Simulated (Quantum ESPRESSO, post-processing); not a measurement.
# 1T-CaI2, 1 layer: k-mesh convergence, part 2 of 2

Wanted: the cheapest sound input for 1T-CaI2, 1 layer, from a series that sets result against time.

Quantum ESPRESSO 7.5; plane-wave DFT, PBE, GBRV ultrasoft pseudopotentials.

So far. Step 2 (Self-consistent run: 16×16×1 points): Inside the slab this potential holds the local part of the pseudopotentials, which can be repulsive at the nuclei; only its value in the vacuum has a meaning of its own. Step 3 (Self-consistent run: 12×12×1 points): Counted from each run's own zero (the valence top), the vacuum level differs from the first run's by +2 meV.

### Step 4. Ground state: 8×8×1 points

Input file c2.in:

```
&control
  prefix = 'c2'
  outdir = './out'
  pseudo_dir = './pseudo'
  calculation = 'scf'
  tprnfor = .true.
/
&system
  ibrav = 0
  nat = 3
  ntyp = 2
  ecutwfc = 40
  ecutrho = 200
  occupations = 'smearing'
  smearing = 'fd'
  degauss = 0.004
  assume_isolated = 'esm'
  esm_bc = 'bc1'
/
&electrons
  conv_thr = 1e-07
  mixing_beta = 0.4
  electron_maxstep = 120
  mixing_mode = 'local-TF'
/
ATOMIC_SPECIES
  I   126.9045  i_pbe_v1.uspp.F.UPF
  Ca  40.0780  ca_pbe_v1.uspp.F.UPF
CELL_PARAMETERS angstrom
  4.55000000000000 0.00000000000000 0.00000000000000
  -2.27500000000000 3.94041558721920 0.00000000000000
  0.00000000000000 0.00000000000000 20.22359468089068
ATOMIC_POSITIONS crystal
  I   0.666666666667 0.333333333333 -0.079698855019
  Ca  0.000000000000 0.000000000000 0.000000000000
  I   0.333333333333 0.666666666667 0.079698855019
K_POINTS automatic
  8 8 1 0 0 0
```

On the command line:

```sh
$ OMP_NUM_THREADS=1 mpirun -n 4 pw.x -nk 4 -in c2.in > c2.out
```

Log:

```text
[banner, memory and clock lines left out]
Program PWSCF v.7.5 starts
[...]
Message from routine setup:
[...]
number of electrons       =        24.00
     number of Kohn-Sham states=           16
     kinetic-energy cutoff     =      40.0000  Ry
     charge density cutoff     =     200.0000  Ry
[...]
number of k points=    10  Fermi-Dirac smearing, width (Ry)=  0.0040
[...]
Dense  grid:   117155 G-vectors     FFT dimensions: (  40,  40, 180)
[...]
negative rho (up, down):  1.241E-04 0.000E+00
     Starting wfcs are   18 randomized atomic wfcs
[...]
negative rho (up, down):  1.229E-07 0.000E+00
[...]
estimated scf accuracy    <       0.03104286 Ry
[...]
estimated scf accuracy    <       0.02089993 Ry
[...]
estimated scf accuracy    <       0.00356621 Ry
[...]
estimated scf accuracy    <       0.00157392 Ry
[...]
estimated scf accuracy    <       0.00151927 Ry
[...]
estimated scf accuracy    <       0.00108928 Ry
[...]
estimated scf accuracy    <       0.00287467 Ry
[...]
estimated scf accuracy    <       0.00275982 Ry
[...]
estimated scf accuracy    <       0.00283788 Ry
[...]
negative rho (up, down):  2.805E-04 0.000E+00
[...]
estimated scf accuracy    <       0.00213530 Ry
[...]
negative rho (up, down):  1.731E-04 0.000E+00
[...]
estimated scf accuracy    <       0.00027938 Ry
[...]
negative rho (up, down):  2.259E-05 0.000E+00
[...]
estimated scf accuracy    <       0.00029442 Ry
[...]
negative rho (up, down):  1.415E-05 0.000E+00
[...]
estimated scf accuracy    <       0.00024748 Ry
[...]
negative rho (up, down):  4.462E-05 0.000E+00
[...]
estimated scf accuracy    <       0.00011900 Ry
[...]
negative rho (up, down):  7.505E-05 0.000E+00
[...]
estimated scf accuracy    <       0.00014871 Ry
[...]
negative rho (up, down):  1.024E-04 0.000E+00
[...]
estimated scf accuracy    <       0.00010593 Ry
[...]
negative rho (up, down):  9.385E-04 0.000E+00
[...]
estimated scf accuracy    <       0.00007380 Ry
[...]
negative rho (up, down):  2.469E-04 0.000E+00
[...]
estimated scf accuracy    <       0.00023839 Ry
[...]
negative rho (up, down):  1.339E-04 0.000E+00
[...]
estimated scf accuracy    <       0.00000100 Ry
[...]
negative rho (up, down):  2.204E-04 0.000E+00
[...]
estimated scf accuracy    <       0.00000358 Ry
[...]
negative rho (up, down):  1.692E-04 0.000E+00
[...]
estimated scf accuracy    <       0.00000155 Ry
[...]
negative rho (up, down):  1.053E-04 0.000E+00
[...]
estimated scf accuracy    <       0.00000680 Ry
[...]
negative rho (up, down):  9.672E-05 0.000E+00
[...]
estimated scf accuracy    <       0.00000095 Ry
[...]
negative rho (up, down):  9.727E-05 0.000E+00
[...]
the Fermi energy is    -4.1778 ev
!    total energy              =    -206.58440020 Ry
     estimated scf accuracy    <       0.00000001 Ry
     smearing contrib. (-TS)   =      -0.00000000 Ry
     internal energy E=F+TS    =    -206.58440020 Ry
[...]
one-electron contribution =     299.16477053 Ry
     hartree contribution      =    -150.91876846 Ry
     xc contribution           =    -108.82968446 Ry
     ewald contribution        =    -246.00071781 Ry
     convergence has been achieved in  24 iterations
     negative rho (up, down):  9.727E-05 0.000E+00
[...]
Total force =     0.029185     Total SCF correction =     0.000023
[...]
```

Wall time 49 s (4 MPI ranks of AMD EPYC 7R43, shared host); peak memory 0.81 GiB; 3.2 min of CPU time.

This step gave:

```
Fermi energy                                                   : -4.178 eV
valence top, on the run's zero                                 : -6.740 eV
conduction bottom, on the run's zero                           : -2.665 eV
gap by band count                                              : 4.075 eV
vacuum line at the lower end of the cell, over the valence top : 6.740 eV
vacuum line at the upper end of the cell, over the valence top : 6.740 eV
```

The program's own clock; routines nest. Time by routine:

```tsv
routine	wall time (s)	calls
PWSCF	48.13	1
electrons	43.75	1
c_bands	16.97	25
cegterg	13.84	75
h_psi	11.22	517
vloc_psi	9.57	517
fftw	9.48	9140
sum_band	8.59	25
mix_rho	8.41	25
newd	7.3	25
ffts	4.3	2517
init_run	3.56	1
v_of_rho	2.62	25
fft	1.55	335
```

Counted from each run's own zero (the valence top), the vacuum level differs from the first run's by -3 meV.

### Step 5. SCF with pw.x: 6×6×1 points

c3.in is the input of step 4 with these lines changed:

```diff
@@ -1,3 +1,3 @@
 &control
-  prefix = 'c2'
+  prefix = 'c3'
   outdir = './out'
@@ -37,2 +37,2 @@
 K_POINTS automatic
-  8 8 1 0 0 0
+  6 6 1 0 0 0
```

On the command line:

```sh
$ OMP_NUM_THREADS=1 mpirun -n 4 pw.x -nk 2 -in c3.in > c3.out
```

Log:

```text
[banner, memory and clock lines left out]
Program PWSCF v.7.5 starts
[...]
Message from routine setup:
[...]
number of electrons       =        24.00
     number of Kohn-Sham states=           16
     kinetic-energy cutoff     =      40.0000  Ry
     charge density cutoff     =     200.0000  Ry
[...]
number of k points=     7  Fermi-Dirac smearing, width (Ry)=  0.0040
[...]
Dense  grid:   117155 G-vectors     FFT dimensions: (  40,  40, 180)
[...]
negative rho (up, down):  1.241E-04 0.000E+00
     Starting wfcs are   18 randomized atomic wfcs
[...]
negative rho (up, down):  1.102E-07 0.000E+00
[...]
estimated scf accuracy    <       0.03197395 Ry
[...]
estimated scf accuracy    <       0.02156964 Ry
[...]
estimated scf accuracy    <       0.00365503 Ry
[...]
estimated scf accuracy    <       0.00153793 Ry
[...]
estimated scf accuracy    <       0.00133279 Ry
[...]
estimated scf accuracy    <       0.00127935 Ry
[...]
estimated scf accuracy    <       0.00157765 Ry
[...]
estimated scf accuracy    <       0.00153793 Ry
[...]
negative rho (up, down):  1.881E-04 0.000E+00
[...]
estimated scf accuracy    <       0.00175496 Ry
[...]
negative rho (up, down):  2.444E-04 0.000E+00
[...]
estimated scf accuracy    <       0.00007363 Ry
[...]
negative rho (up, down):  1.121E-04 0.000E+00
[...]
estimated scf accuracy    <       0.00025189 Ry
[...]
negative rho (up, down):  1.145E-04 0.000E+00
[...]
estimated scf accuracy    <       0.00019342 Ry
[...]
negative rho (up, down):  8.200E-05 0.000E+00
[...]
estimated scf accuracy    <       0.00002783 Ry
[...]
negative rho (up, down):  4.909E-05 0.000E+00
[...]
estimated scf accuracy    <       0.00007538 Ry
[...]
negative rho (up, down):  1.604E-04 0.000E+00
[...]
estimated scf accuracy    <       0.00006636 Ry
[...]
negative rho (up, down):  1.098E-04 0.000E+00
[...]
estimated scf accuracy    <       0.00000088 Ry
[...]
negative rho (up, down):  1.116E-04 0.000E+00
[...]
estimated scf accuracy    <       0.00000043 Ry
[...]
negative rho (up, down):  7.773E-05 0.000E+00
[...]
estimated scf accuracy    <       0.00000349 Ry
[...]
negative rho (up, down):  8.053E-05 0.000E+00
[...]
estimated scf accuracy    <       0.00000035 Ry
[...]
negative rho (up, down):  9.150E-05 0.000E+00
[...]
estimated scf accuracy    <       0.00000048 Ry
[...]
negative rho (up, down):  9.727E-05 0.000E+00
[...]
the Fermi energy is    -4.1840 ev
!    total energy              =    -206.58439187 Ry
     estimated scf accuracy    <       0.00000006 Ry
     smearing contrib. (-TS)   =      -0.00000000 Ry
     internal energy E=F+TS    =    -206.58439187 Ry
[...]
one-electron contribution =     299.16293835 Ry
     hartree contribution      =    -150.91681302 Ry
     xc contribution           =    -108.82979938 Ry
     ewald contribution        =    -246.00071781 Ry
     convergence has been achieved in  21 iterations
     negative rho (up, down):  9.727E-05 0.000E+00
[...]
Total force =     0.029148     Total SCF correction =     0.000576
[...]
```

Elapsed: 32 s, on 4 MPI ranks; peak memory 0.69 GiB.

This step gave:

* free energy: -2810.7238 eV
* Fermi energy: -4.184 eV
* valence top, on the run's zero: -6.747 eV
* conduction bottom, on the run's zero: -2.667 eV
* gap by band count: 4.080 eV
* vacuum line at the lower end of the cell, over the valence top: 6.747 eV
* vacuum line at the upper end of the cell, over the valence top: 6.747 eV

The program's own clock; routines nest. Time by routine:

```tsv
routine	wall time (s)	calls
PWSCF	31.44	1
electrons	29.15	1
c_bands	11.14	22
cegterg	9.86	88
h_psi	7.99	583
fftw	7.21	10978
vloc_psi	7.02	583
sum_band	6.99	22
newd	5.81	22
mix_rho	4.1	22
ffts	2.48	2132
init_run	1.65	1
v_of_rho	1.35	22
fft	0.74	296
```

Counted from each run's own zero (the valence top), the vacuum level differs from the first run's by +4 meV.

### Step 6. Ground state: 4×4×1 points

c4.in is the input of step 5 with these lines changed:

```diff
@@ -1,3 +1,3 @@
 &control
-  prefix = 'c3'
+  prefix = 'c4'
   outdir = './out'
@@ -37,2 +37,2 @@
 K_POINTS automatic
-  6 6 1 0 0 0
+  4 4 1 0 0 0
```

On the command line:

```sh
$ OMP_NUM_THREADS=1 mpirun -n 4 pw.x -nk 1 -in c4.in > c4.out
```

Log:

```text
[banner, memory and clock lines left out]
Program PWSCF v.7.5 starts
[...]
Message from routine setup:
[...]
number of electrons       =        24.00
     number of Kohn-Sham states=           16
     kinetic-energy cutoff     =      40.0000  Ry
     charge density cutoff     =     200.0000  Ry
[...]
number of k points=     4  Fermi-Dirac smearing, width (Ry)=  0.0040
[...]
Dense  grid:   117155 G-vectors     FFT dimensions: (  40,  40, 180)
[...]
negative rho (up, down):  1.241E-04 0.000E+00
     Starting wfcs are   18 randomized atomic wfcs
[...]
negative rho (up, down):  9.815E-08 0.000E+00
[...]
estimated scf accuracy    <       0.03054227 Ry
[...]
estimated scf accuracy    <       0.02062496 Ry
[...]
estimated scf accuracy    <       0.00349767 Ry
[...]
estimated scf accuracy    <       0.00137540 Ry
[...]
estimated scf accuracy    <       0.00158978 Ry
[...]
estimated scf accuracy    <       0.00139381 Ry
[...]
negative rho (up, down):  2.259E-04 0.000E+00
[...]
estimated scf accuracy    <       0.00097115 Ry
[...]
negative rho (up, down):  3.519E-04 0.000E+00
[...]
estimated scf accuracy    <       0.02826474 Ry
[...]
estimated scf accuracy    <       0.03069524 Ry
[...]
negative rho (up, down):  2.886E-06 0.000E+00
[...]
estimated scf accuracy    <       0.02638646 Ry
[...]
estimated scf accuracy    <       0.02924620 Ry
[...]
negative rho (up, down):  4.486E-08 0.000E+00
[...]
estimated scf accuracy    <       0.02446391 Ry
[...]
negative rho (up, down):  4.146E-05 0.000E+00
[...]
estimated scf accuracy    <       0.02663893 Ry
[...]
estimated scf accuracy    <       0.02208192 Ry
[...]
estimated scf accuracy    <       0.00384776 Ry
[...]
negative rho (up, down):  4.423E-08 0.000E+00
[...]
estimated scf accuracy    <       0.00011093 Ry
[...]
negative rho (up, down):  2.969E-04 0.000E+00
[...]
estimated scf accuracy    <       0.00260721 Ry
[...]
negative rho (up, down):  2.822E-04 0.000E+00
[...]
estimated scf accuracy    <       0.00381181 Ry
[...]
negative rho (up, down):  7.280E-05 0.000E+00
[...]
estimated scf accuracy    <       0.00039347 Ry
[...]
negative rho (up, down):  7.641E-05 0.000E+00
[...]
estimated scf accuracy    <       0.00001930 Ry
[...]
negative rho (up, down):  6.076E-05 0.000E+00
[...]
estimated scf accuracy    <       0.00000178 Ry
[...]
negative rho (up, down):  7.494E-05 0.000E+00
[...]
estimated scf accuracy    <       0.00000122 Ry
[...]
negative rho (up, down):  9.743E-05 0.000E+00
[...]
the Fermi energy is    -4.1844 ev
!    total energy              =    -206.58411847 Ry
     estimated scf accuracy    <       0.00000006 Ry
     smearing contrib. (-TS)   =      -0.00000000 Ry
     internal energy E=F+TS    =    -206.58411847 Ry
[...]
one-electron contribution =     299.16291225 Ry
     hartree contribution      =    -150.91552969 Ry
     xc contribution           =    -108.83078322 Ry
     ewald contribution        =    -246.00071781 Ry
     convergence has been achieved in  23 iterations
     negative rho (up, down):  9.743E-05 0.000E+00
[...]
Total force =     0.029006     Total SCF correction =     0.000460
[...]
```

Wall time 27 s (4 MPI ranks); peak memory 0.63 GiB; 1.8 min of CPU time.

This step gave:

```
free energy                                                    : -2810.7201 eV
valence top, on the run's zero                                 : -6.762 eV
conduction bottom, on the run's zero                           : -2.666 eV
gap by band count                                              : 4.095 eV
vacuum line at the lower end of the cell, over the valence top : 6.762 eV
vacuum line at the upper end of the cell, over the valence top : 6.762 eV
```

The program's own clock; routines nest. Time by routine:

```tsv
routine	wall time (s)	calls
PWSCF	26.19	1
electrons	23.41	1
c_bands	7.82	24
cegterg	7.41	96
sum_band	6.95	24
newd	6.22	24
h_psi	6.06	754
fftw	5.48	13828
vloc_psi	5.34	754
mix_rho	2.29	24
init_run	2.2	1
ffts	1.69	2220
hinit0	0.77	1
v_of_rho	0.73	24
```

Counted from each run's own zero (the valence top), the vacuum level differs from the first run's by +19 meV.

### Step 7. Ground state: 3×3×1 points

c5.in is the input of step 6 with these lines changed:

```diff
@@ -1,3 +1,3 @@
 &control
-  prefix = 'c4'
+  prefix = 'c5'
   outdir = './out'
@@ -37,2 +37,2 @@
 K_POINTS automatic
-  4 4 1 0 0 0
+  3 3 1 0 0 0
```

On the command line:

```sh
$ OMP_NUM_THREADS=1 mpirun -n 4 pw.x -nk 1 -in c5.in > c5.out
```

Log:

```text
[banner, memory and clock lines left out]
Program PWSCF v.7.5 starts
[...]
Message from routine setup:
[...]
number of electrons       =        24.00
     number of Kohn-Sham states=           16
     kinetic-energy cutoff     =      40.0000  Ry
     charge density cutoff     =     200.0000  Ry
[...]
number of k points=     3  Fermi-Dirac smearing, width (Ry)=  0.0040
[...]
Dense  grid:   117155 G-vectors     FFT dimensions: (  40,  40, 180)
[...]
negative rho (up, down):  1.241E-04 0.000E+00
     Starting wfcs are   18 randomized atomic wfcs
[...]
negative rho (up, down):  1.099E-07 0.000E+00
[...]
estimated scf accuracy    <       0.03294678 Ry
[...]
estimated scf accuracy    <       0.02212010 Ry
[...]
estimated scf accuracy    <       0.00369815 Ry
[...]
estimated scf accuracy    <       0.00182701 Ry
[...]
estimated scf accuracy    <       0.00148793 Ry
[...]
estimated scf accuracy    <       0.00142579 Ry
[...]
estimated scf accuracy    <       0.00130019 Ry
[...]
estimated scf accuracy    <       0.00127522 Ry
[...]
negative rho (up, down):  1.345E-05 0.000E+00
[...]
estimated scf accuracy    <       0.00117463 Ry
[...]
negative rho (up, down):  2.643E-04 0.000E+00
[...]
estimated scf accuracy    <       0.00011000 Ry
[...]
negative rho (up, down):  2.002E-04 0.000E+00
[...]
estimated scf accuracy    <       0.00067876 Ry
[...]
negative rho (up, down):  1.570E-04 0.000E+00
[...]
estimated scf accuracy    <       0.00070817 Ry
[...]
negative rho (up, down):  4.573E-05 0.000E+00
[...]
estimated scf accuracy    <       0.00010533 Ry
[...]
negative rho (up, down):  8.570E-05 0.000E+00
[...]
estimated scf accuracy    <       0.00004527 Ry
[...]
negative rho (up, down):  1.182E-04 0.000E+00
[...]
estimated scf accuracy    <       0.00000070 Ry
[...]
negative rho (up, down):  9.527E-05 0.000E+00
[...]
estimated scf accuracy    <       0.00002391 Ry
[...]
negative rho (up, down):  8.540E-05 0.000E+00
[...]
estimated scf accuracy    <       0.00000191 Ry
[...]
negative rho (up, down):  9.454E-05 0.000E+00
[...]
estimated scf accuracy    <       0.00000014 Ry
[...]
negative rho (up, down):  9.732E-05 0.000E+00
[...]
the Fermi energy is    -4.3839 ev
!    total energy              =    -206.58255523 Ry
     estimated scf accuracy    <       0.00000002 Ry
     smearing contrib. (-TS)   =      -0.00000000 Ry
     internal energy E=F+TS    =    -206.58255523 Ry
[...]
one-electron contribution =     299.15874433 Ry
     hartree contribution      =    -150.90654529 Ry
     xc contribution           =    -108.83403646 Ry
     ewald contribution        =    -246.00071781 Ry
     convergence has been achieved in  19 iterations
     negative rho (up, down):  9.732E-05 0.000E+00
[...]
Total force =     0.028564     Total SCF correction =     0.000045
[...]
```

Wall time 20 s (4 MPI ranks); peak memory 0.49 GiB.

This step gave:

| Quantity | Value |
| --- | --- |
| free energy | -2810.6989 eV |
| Fermi energy | -4.384 eV |
| valence top, on the run's zero | -6.752 eV |
| conduction bottom, on the run's zero | -2.543 eV |
| gap by band count | 4.209 eV |
| vacuum line at the lower end of the cell, over the valence top | 6.752 eV |
| vacuum line at the upper end of the cell, over the valence top | 6.752 eV |

The program's own clock; routines nest. Time by routine:

```tsv
routine	wall time (s)	calls
PWSCF	19.02	1
electrons	16.89	1
sum_band	5.52	20
newd	4.83	20
c_bands	4.22	20
cegterg	3.98	60
h_psi	3.21	404
fftw	2.92	8104
vloc_psi	2.84	404
mix_rho	1.99	20
init_run	1.53	1
ffts	1.44	2008
hinit0	0.71	1
v_of_rho	0.55	20
```

Counted from each run's own zero (the valence top), the vacuum level differs from the first run's by +9 meV.

### Step 8. The series side by side

All levels:

```tsv
level	vacuum level over the valence top (eV)	its change from the first (meV)	energy from the first (meV an atom)	SCF iterations	wall time (s)	peak memory (GiB)	CPU time (s)
16×16×1 points	6.743	0	0	25	108.2	0.87	429.8
12×12×1 points	6.745	2.25	6.80e-4	21	55.42	0.84	219.6
8×8×1 points	6.74	-3.238	0.001315	24	49.32	0.81	194.8
6×6×1 points	6.747	3.975	0.03909	21	32.43	0.69	127.9
4×4×1 points	6.762	18.91	1.279	23	27.44	0.63	106.9
3×3×1 points	6.752	8.842	8.369	19	19.94	0.49	78.25
```

### Step 9. Outcome

```yaml
vacuum_level_over_the_valence_top_16x16x1_points: 6.743 eV
cheapest_step_of_the_main_series_that_with_all_steps_before_it_keeps_the_vacuum_level_within_20_mev_of_the_first: 3×3×1 points: +9 meV, 78 s of CPU time against 7.2 min
setting_with_the_largest_shift_of_the_level: 4×4×1 points: +19 meV
```

**Reading.** The cheapest step of the main series that, with all steps before it, keeps the vacuum level within 20 meV of the first is 3×3×1 points: +9 meV, 78 s of CPU time against 7.2 min. Over the series the energy moves by up to 8.37 meV an atom and the vacuum level by up to 19 meV. The error doesn't fall steadily with the mesh. The zero is the highest filled level on the mesh, so the level hangs on whether a mesh holds the k-point of the valence top. The times come from a shared host and are rough. Peak memory is sampled during the run and can miss the peak. The geometry is as built, not relaxed.

[Logs are printed without paths, hosts, clocks, repeated set-up lines and the standing remarks that a program may print on its own settings, such as how far it seeks lower states.]

[Hosts, paths, dates, database ids (printed as entryN), source tags and the programs' standing remarks are cut or masked in the printed files.]

[Maps of the electrostatic potential energy from the unnamed code leave out the sawtooth potential of an applied field or a dipole correction, so their vacuum need not be flat; planar profiles and work functions include it.]
